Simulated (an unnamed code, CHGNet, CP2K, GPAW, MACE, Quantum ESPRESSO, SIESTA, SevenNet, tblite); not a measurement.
# Running H16C6Br2N2O (Pca2_1) (108 atoms) with CP2K

How do the settings of CP2K change the result for H16C6Br2N2O (Pca2_1) (108 atoms)? A plane-wave run serves as the yardstick.

Method: the method is named at each step, in CP2K 2026.2.

## (1) The structure

The cell holds 108 atoms: 64 H, 24 C, 8 Br, 8 N and 4 O. Cell: a = 12.383 Å, b = 8.319 Å, c = 9.881 Å, α = 90.0°, β = 90.0°, γ = 90.0°. It derives from H16C6Br2N2O (Pca2_1), repeated 1×1×1. H16C6Br2N2O, space group Pca2_1, structure from the Crystallography Open Database, 1 x 1 x 1 conventional cells; every coordinate displaced by a Gaussian of 0.02 Å; bonds to H set to neutron lengths (C-H 1.089, N-H 1.015, O-H 0.983, B-H 1.19 Å) where the listed ones are shorter. Then every atom was moved at random, 0.03 Å r.m.s. a Cartesian component (hydrogen 0.6 of that).

The yardstick, on the same geometry:

```
method                                           : Kohn-Sham DFT, PBE, SSSP efficiency 1.3.0 pseudopotentials, plane waves (Quantum ESPRESSO 7.5); sssp-pbe-1.3.0-efficiency, cutoffs 60/480 Ry, Γ point
r.m.s. force component                           : 1.288 eV/Å
longest force                                    : 6.804 eV/Å
pressure                                         : 3.086 GPa
gap (highest filled to lowest empty level) : 4.744 eV
time                                             : 2.1 min on 2 MPI ranks of Arm Neoverse V1, shared host
CPU time                                         : 4.3 min
```

## (2) PBE, DZVP-MOLOPT-SR, 600/50 Ry, OT DIIS

Method: Kohn-Sham DFT, PBE, GTH-PBE pseudopotentials, Gaussian and plane waves, DZVP-MOLOPT-SR-GTH, orbital transformation.

File input.inp:

```
&GLOBAL
  PROJECT cell
  RUN_TYPE ENERGY_FORCE
  PRINT_LEVEL LOW
&END GLOBAL
&FORCE_EVAL
  METHOD QS
  STRESS_TENSOR ANALYTICAL
  &DFT
    BASIS_SET_FILE_NAME BASIS_MOLOPT
    POTENTIAL_FILE_NAME GTH_POTENTIALS
    &MGRID
      CUTOFF 600
      REL_CUTOFF 50
      NGRIDS 5
    &END MGRID
    &QS
      EPS_DEFAULT 1.0E-12
    &END QS
    &SCF
      SCF_GUESS ATOMIC
      EPS_SCF 1.0E-06
      MAX_SCF 30
      &OT
        MINIMIZER DIIS
        PRECONDITIONER FULL_ALL
        ENERGY_GAP 0.001
      &END OT
      &OUTER_SCF
        EPS_SCF 1.0E-06
        MAX_SCF 8
      &END OUTER_SCF
      &PRINT
        &RESTART OFF
        &END RESTART
      &END PRINT
    &END SCF
    &XC
      &XC_FUNCTIONAL PBE
      &END XC_FUNCTIONAL
    &END XC
    &PRINT
      &MULLIKEN ON
      &END MULLIKEN
      &HIRSHFELD ON
        SHAPE_FUNCTION DENSITY
      &END HIRSHFELD
      &MO_CUBES
        NHOMO 1
        NLUMO 4
        WRITE_CUBE F
      &END MO_CUBES
    &END PRINT
  &END DFT
  &SUBSYS
    &CELL
      A 12.38280 0.00000 0.00000
      B 0.00000 8.31850 0.00000
      C 0.00000 0.00000 9.88060
    &END CELL
    &COORD
      H 2.74205 6.14729 1.84797
      H 9.70675 2.20124 6.81514
      H 8.92812 2.24708 1.87208
      H 3.47189 6.15927 6.83253
      H 1.16869 5.66889 1.14753
      H 11.23058 2.58622 6.04554
      H 7.39488 2.68388 1.12530
      H 4.93133 5.65916 6.09584
      H 1.76046 3.97242 2.63792
      H 10.63905 4.35174 7.63039
      H 7.94109 4.33211 2.67349
      H 4.43118 3.95969 7.69541
      H 2.08564 5.14932 3.95431
      H 10.31822 3.19231 8.90499
      H 8.28446 3.23299 3.97348
      H 4.06614 5.13925 8.93295
      H 11.80997 5.28824 2.82931
      H 0.49940 3.02053 7.81289
      H 5.66501 2.98959 2.86014
      H 6.75618 5.30279 7.82603
      H 12.10877 3.90853 3.64298
      H 0.25026 4.46429 8.56638
      H 5.93223 4.43925 3.62262
      H 6.40773 3.87559 8.53605
      H 0.46745 5.34297 5.58728
      H 11.90656 3.00564 0.63354
      H 6.66405 2.98318 5.59943
      H 5.70315 5.31993 0.64589
      H 11.19232 5.01131 5.23958
      H 1.24682 3.28556 0.31065
      H 4.93120 3.30769 5.25431
      H 7.39748 5.00890 0.29662
      H 11.58089 7.26837 3.78881
      H 0.82643 1.03025 8.76992
      H 5.35729 1.04306 3.80759
      H 7.01882 7.22628 8.70659
      H 10.88782 7.20981 5.41971
      H 1.51305 1.06984 0.43603
      H 4.70398 1.10902 5.36428
      H 7.71399 7.22395 0.45569
      H 0.22945 0.56158 5.16993
      H 12.16090 7.75342 0.18091
      H 6.45181 7.70576 5.08288
      H 5.99749 0.52997 0.19564
      H 0.58335 7.76881 6.30086
      H 11.77456 0.53721 1.37311
      H 6.77624 0.57581 6.33722
      H 5.61770 7.83553 1.37637
      H 2.18569 6.70887 4.86936
      H 10.15575 1.65289 9.79563
      H 8.39938 1.64839 4.83458
      H 3.97067 6.67601 9.78011
      H 2.55395 0.04875 5.25016
      H 9.81015 8.31592 0.33792
      H 8.77730 8.23057 5.27832
      H 3.63299 0.04076 0.34345
[... 48 atom lines left out ...]
      O 1.10281 7.35988 2.41116
      O 11.19975 0.99464 7.36599
      O 7.29892 1.09621 2.40869
      O 5.01479 7.28867 7.29287
    &END COORD
    &KIND H
      BASIS_SET DZVP-MOLOPT-SR-GTH-q1
      POTENTIAL GTH-PBE-q1
    &END KIND
    &KIND C
      BASIS_SET DZVP-MOLOPT-SR-GTH-q4
      POTENTIAL GTH-PBE-q4
    &END KIND
    &KIND Br
      BASIS_SET DZVP-MOLOPT-SR-GTH-q7
      POTENTIAL GTH-PBE-q7
    &END KIND
    &KIND N
      BASIS_SET DZVP-MOLOPT-SR-GTH-q5
      POTENTIAL GTH-PBE-q5
    &END KIND
    &KIND O
      BASIS_SET DZVP-MOLOPT-SR-GTH-q6
      POTENTIAL GTH-PBE-q6
    &END KIND
  &END SUBSYS
  &PRINT
    &FORCES ON
    &END FORCES
    &STRESS_TENSOR ON
    &END STRESS_TENSOR
  &END PRINT
&END FORCE_EVAL
```

The run is started by

```console
$ OMP_NUM_THREADS=1 mpirun -np 4 cp2k.psmp -i input.inp > output.txt
```

Numbers of over 12 decimals in the logs are rounded to 6 here.

Output:

```text
CP2K| version string:                                       CP2K version 2026.2
 CP2K| Input file name                                                 input.inp
 GLOBAL| Basis set file name                                        BASIS_MOLOPT
 GLOBAL| Potential file name                                      GTH_POTENTIALS
 GLOBAL| Run type                                                   ENERGY_FORCE
 GLOBAL| Total number of message passing processes                             4
 GLOBAL| Number of threads for this process                                    1
 TOTAL NUMBERS AND MAXIMUM NUMBERS
  Total number of            - Atomic kinds:                                   5
                             - Atoms:                                        108
                             - Shell sets:                                   108
                             - Shells:                                       412
                             - Primitive Cartesian functions:                532
                             - Cartesian basis functions:                    936
                             - Spherical basis functions:                    892
  Maximum angular momentum of- Orbital basis functions:                        2
                             - Local part of the GTH pseudopotential:          2
                             - Non-local part of the GTH pseudopotential:      4
 SCF PARAMETERS         Density guess:                                    ATOMIC
                        max_scf:                                              30
                        eps_scf:                                        1.00E-06
                        Outer loop SCF in use
                        eps_scf                                         1.00E-06
                        max_scf                                                8
 Extrapolation method: initial_guess
 Number of electrons:                                                        280
[... lines left out ...]
  Step     Update method    Convergence         Total energy    Change
[... lines left out ...]
  Total energy:                                              -425.697964
[... lines left out ...]
                                         using   7 DIIS vectors
                                         safer DIIS on
  Preconditioner : FULL_ALL            : diagonalization, state selective
  Precond_solver : DEFAULT
  stepsize       :    0.15000000                  energy_gap     :    0.00100000
  eps_taylor     :   0.10000E-15                  max_taylor     :             4
  ----------------------------------- OT ---------------------------------------
  Step     Update method    Convergence         Total energy    Change
[...]
4 OT DIIS     0.15E+00      -     0.00000110      -425.6981510311 -3.72E-07
     5 OT DIIS     0.15E+00      -     0.00000035      -425.6981510372 -6.07E-09
  *** SCF run converged in     5 steps ***
  Electronic density on regular grids:       -280.0000000000        0.0000000000
  Core density on regular grids:              279.9999999998       -0.0000000002
  Total charge density on r-space grids:       -0.0000000002
  Total charge density g-space grids:          -0.0000000002
  Overlap energy of the core charge distribution:               2.35818e-05
  Self energy of the core charge distribution:               -996.382619
  Core Hamiltonian energy:                                    290.448788
  Hartree energy:                                             401.141353
  Exchange-correlation energy:                               -120.905697
  Total energy:                                              -425.698151
  outer SCF iter =    2 RMS gradient =   0.35E-06 energy =       -425.6981510372
  outer SCF loop converged in   2 iterations or   35 steps
 !-----------------------------------------------------------------------------!
                     Mulliken Population Analysis
 #  Atom  Element  Kind  Atomic population                           Net charge
       1     H        1          0.909771                              0.090229
       2     H        1          0.912619                              0.087381
       3     H        1          0.933894                              0.066106
[...]
107     O        5          6.182016                             -0.182016
     108     O        5          6.199950                             -0.199950
 # Total charge                            280.000000                 -0.000000
 !-----------------------------------------------------------------------------!
 !-----------------------------------------------------------------------------!
                           Hirshfeld Charges
  #Atom  Element  Kind  Ref Charge     Population                    Net charge
      1       H      1       1.000          0.968                         0.032
      2       H      1       1.000          0.972                         0.028
      3       H      1       1.000          0.975                         0.025
[...]
107       O      5       6.000          6.102                        -0.102
    108       O      5       6.000          6.117                        -0.117
  Total Charge                                                           -0.000
 !-----------------------------------------------------------------------------!
  Eigenvalues of the occupied subspace spin            1
      -0.77463585     -0.77455617     -0.76607718     -0.75325568
      -0.72783909     -0.72640730     -0.72432406     -0.70770349
      -0.70703595     -0.70296603     -0.70113498     -0.69226238
[...]
0.01464961      0.01618628      0.01672071      0.02008004
 Fermi Energy [eV] :    0.546406
  Using OT eigensolver for additional unoccupied orbitals spin            1
  Lowest Eigenvalues of the unoccupied subspace spin            1
 OT| Eigensolver reached convergence in 273 iterations
       0.22780735      0.23133798      0.23335685      0.23716039
 HOMO - LUMO gap [eV] :    5.652548
 ENERGY| Total FORCE_EVAL ( QS ) energy [hartree]           -425.698151
 FORCES| Atomic forces [hartree/bohr]
 FORCES|   Atom     x               y               z               |f|
 FORCES|      1 -4.24459753E-03 -2.57203240E-03 -1.33088346E-03   5.13840536E-03
 FORCES|      2 -7.22254257E-03  1.06045931E-02 -7.85695743E-03   1.50450755E-02
 FORCES|      3  2.60981469E-02 -5.14674564E-03 -2.86029264E-03   2.67541312E-02
[...]
FORCES|    107 -1.60344696E-03 -5.07455998E-02  9.56126450E-03   5.16633789E-02
 FORCES|    108  4.24113176E-02 -1.90138093E-03 -1.07385008E-03   4.24674966E-02
 FORCES| Sum     5.51028269E-04  8.51310884E-04  3.59133964E-03
 FORCES| Total atomic force                                       3.73176671E-03
 STRESS| Analytical stress tensor [bar]
 STRESS|                        x                   y                   z
 STRESS|      x        3.05123037054E+04   8.19368471168E+03  -1.40744350536E+03
 STRESS|      y        8.19368471168E+03   3.54633648943E+04  -6.21948992552E+02
 STRESS|      z       -1.40744350536E+03  -6.21948992552E+02   3.50979271860E+04
 STRESS| 1/3 Trace                                             3.36911985952E+04
```

Banners, paths, timers and routine set-up lines are dropped from the logs unmarked, and long logs keep their key lines alone; longer cuts are marked.

Compared with the plane-wave run:

```yaml
r_m_s_force_component: 1.326 eV/Å
r_m_s_difference_of_force_components: 66.58 meV/Å
longest_difference_of_force_vectors: 370.5 meV/Å
force_difference_over_r_m_s_force: 5.168 %
slope_of_forces_against_the_reference_s: 1.029
correlation_of_force_components: 0.9991
spacing_of_highest_filled_and_lowest_empty_level: 5.652 eV
gap_difference: 0.909 eV
pressure: 3.369 GPa
pressure_difference: 0.2831 GPa
```

Length of the force difference by element (eV/Å):

| element | atoms | mean | most |
| --- | --- | --- | --- |
| Br | 8 | 0.016 | 0.031 |
| C | 24 | 0.17 | 0.37 |
| H | 64 | 0.039 | 0.12 |
| N | 8 | 0.096 | 0.17 |
| O | 4 | 0.32 | 0.33 |

A closer look about O105, one of the 4 O atoms: 9 atoms, nearest first, numbered in the order of the input, with positions taken from that point.

| atom | x | y | z | distance (Å) | bonds | Hirshfeld charge (e) | Fx | Fy | Fz (eV/Å) |
| --- | --- | --- | --- | --- | --- | --- | --- | --- | --- |
| O105 | 0.00 | 0.00 | 0.00 | 0.00 | 2 | -0.11 | -1.12 | -2.42 | -1.97 |
| C85 | 0.81 | 0.70 | 0.83 | 1.35 | 4 | -0.02 | 3.38 | 1.54 | 1.81 |
| C65 | 0.55 | -1.33 | -0.40 | 1.50 | 4 | -0.01 | 0.39 | 0.62 | 2.01 |
| H57 | 0.63 | 1.77 | 0.74 | 2.02 | 1 | 0.01 | -0.63 | 0.31 | -0.10 |
| H61 | 1.94 | 0.66 | 0.50 | 2.11 | 1 | 0.02 | -1.62 | -0.38 | 0.76 |
| H5 | 0.07 | -1.69 | -1.26 | 2.11 | 1 | 0.02 | -0.81 | 0.27 | -1.47 |
| H1 | 1.64 | -1.21 | -0.56 | 2.12 | 1 | 0.03 | -0.22 | -0.13 | -0.07 |
| H33 | -1.90 | -0.09 | 1.38 | 2.35 | 1 | 0.03 | -0.23 | 0.54 | -0.05 |
| H46 | -1.71 | 1.50 | -1.04 | 2.50 | 1 | 0.10 | -0.34 | 0.28 | 0.75 |

Forces lie 5.2 % from the reference's.

## (3) GFN1-xTB, OT DIIS

Method: GFN1-xTB tight binding (the program's own implementation), orbital transformation.

File input.inp:

```
&GLOBAL
  PROJECT cell
  RUN_TYPE ENERGY_FORCE
  PRINT_LEVEL LOW
&END GLOBAL
&FORCE_EVAL
  METHOD QS
  STRESS_TENSOR ANALYTICAL
  &DFT
    &QS
      METHOD XTB
      &XTB
        GFN_TYPE 1
        DO_EWALD T
        CHECK_ATOMIC_CHARGES F
      &END XTB
    &END QS
    &SCF
      SCF_GUESS ATOMIC
      EPS_SCF 1.0E-06
      MAX_SCF 30
      &OT
        MINIMIZER DIIS
        PRECONDITIONER FULL_SINGLE_INVERSE
      &END OT
      &OUTER_SCF
        EPS_SCF 1.0E-06
        MAX_SCF 8
      &END OUTER_SCF
      &PRINT
        &RESTART OFF
        &END RESTART
      &END PRINT
    &END SCF
    &PRINT
      &MULLIKEN ON
      &END MULLIKEN
      &MO_CUBES
        NHOMO 1
        NLUMO 4
        WRITE_CUBE F
      &END MO_CUBES
    &END PRINT
  &END DFT
  &SUBSYS
    &CELL
      A 12.38280 0.00000 0.00000
      B 0.00000 8.31850 0.00000
      C 0.00000 0.00000 9.88060
    &END CELL
    &COORD
      SCALED
      H 0.22144 0.73899 0.18703
      H 0.78389 0.26462 0.68975
      H 0.72101 0.27013 0.18947
      H 0.28038 0.74043 0.69151
      H 0.09438 0.68148 0.11614
      H 0.90695 0.31090 0.61186
      H 0.59719 0.32264 0.11389
      H 0.39824 0.68031 0.61695
      H 0.14217 0.47754 0.26698
      H 0.85918 0.52314 0.77226
      H 0.64130 0.52078 0.27058
      H 0.35785 0.47601 0.77884
      H 0.16843 0.61902 0.40021
      H 0.83327 0.38376 0.90126
      H 0.66903 0.38865 0.40215
      H 0.32837 0.61781 0.90409
      H 0.95374 0.63572 0.28635
      H 0.04033 0.36311 0.79073
      H 0.45749 0.35939 0.28947
      H 0.54561 0.63747 0.79206
[... 84 atom lines left out ...]
      O 0.08906 0.88476 0.24403
      O 0.90446 0.11957 0.74550
      O 0.58944 0.13178 0.24378
      O 0.40498 0.87620 0.73810
    &END COORD
  &END SUBSYS
  &PRINT
    &FORCES ON
    &END FORCES
    &STRESS_TENSOR ON
    &END STRESS_TENSOR
  &END PRINT
&END FORCE_EVAL
```

The run is started by

```console
$ OMP_NUM_THREADS=1 cp2k.psmp -i input.inp > output.txt
```

Output:

```text
CP2K| version string:                                       CP2K version 2026.2
 CP2K| Input file name                                                 input.inp
 GLOBAL| Basis set file name                                           BASIS_SET
 GLOBAL| Potential file name                                           POTENTIAL
 GLOBAL| Run type                                                   ENERGY_FORCE
 GLOBAL| Total number of message passing processes                             1
 GLOBAL| Number of threads for this process                                    1
[... lines left out ...]
 Number of electrons:                                                        280
[... lines left out ...]
  Step     Update method    Convergence         Total energy    Change
[... lines left out ...]
  *** SCF run converged in    22 steps ***
[... lines left out ...]
  Total energy:                                              -160.610375
[... lines left out ...]
  outer SCF loop converged in   1 iterations or   22 steps
[... lines left out ...]
      -0.78844571     -0.78833124     -0.78326613     -0.77500304
[...]
-0.27396803     -0.27324641     -0.27225944     -0.27107757
      -0.27044160     -0.26869116     -0.26695709     -0.26421802
 Fermi Energy [eV] :   -7.189738
 ENERGY| Total FORCE_EVAL ( QS ) energy [hartree]           -160.610375
 FORCES| Atomic forces [hartree/bohr]
 FORCES|   Atom     x               y               z               |f|
 FORCES|      1 -3.47732564E-03 -2.02284248E-03 -2.27994231E-04   4.02935065E-03
 FORCES|      2 -1.02449611E-02  9.27269509E-03 -6.75706886E-03   1.53818101E-02
 FORCES|      3  2.67169627E-02 -5.69126679E-03 -1.59893718E-03   2.73631726E-02
[...]
FORCES|    107  1.50048291E-02 -4.46288798E-02  1.78757924E-02   5.03629403E-02
 FORCES|    108  2.66176528E-02 -8.55773647E-03  7.60987639E-03   2.89766201E-02
 FORCES| Sum    -5.89459037E-15 -1.52308721E-15 -2.56652338E-15
 FORCES| Total atomic force                                       6.60704416E-15
 STRESS| Analytical stress tensor [bar]
 STRESS|                        x                   y                   z
 STRESS|      x       -3.53314898828E+04   7.62820487875E+03  -1.96656997112E+03
 STRESS|      y        7.62820487875E+03  -2.52962108177E+04   3.69236674135E+02
 STRESS|      z       -1.96656997112E+03   3.69236674135E+02  -2.16340394038E+04
 STRESS| 1/3 Trace                                            -2.74205800347E+04
```

Compared with the plane-wave run:

```
r.m.s. force component                  : 1.255 eV/Å
r.m.s. difference of force components   : 231.6 meV/Å
longest difference of force vectors     : 869.8 meV/Å
force difference over r.m.s. force      : 17.98 %
slope of forces against the reference's : 0.9586
correlation of force components         : 0.9838
pressure                                : -2.742 GPa
pressure difference                     : -5.828 GPa
```

Against the first run (5.2 %), the force difference from the reference is 18 % (22 SCF steps against 35); the model has changed, so this is no error of the program alone.

(Part 1 of 3 ends here.)

[Also dropped from logs without a mark: logging warnings of Python, and SIESTA's first energy breakdown and zero terms.]

[Logs are printed without paths, hosts, clocks, repeated set-up lines and the standing remarks that a program may print on its own settings, such as how far it seeks lower states.]

[Hosts, paths, dates, database ids (printed as entryN), source tags and the programs' standing remarks are cut or masked in the printed files.]
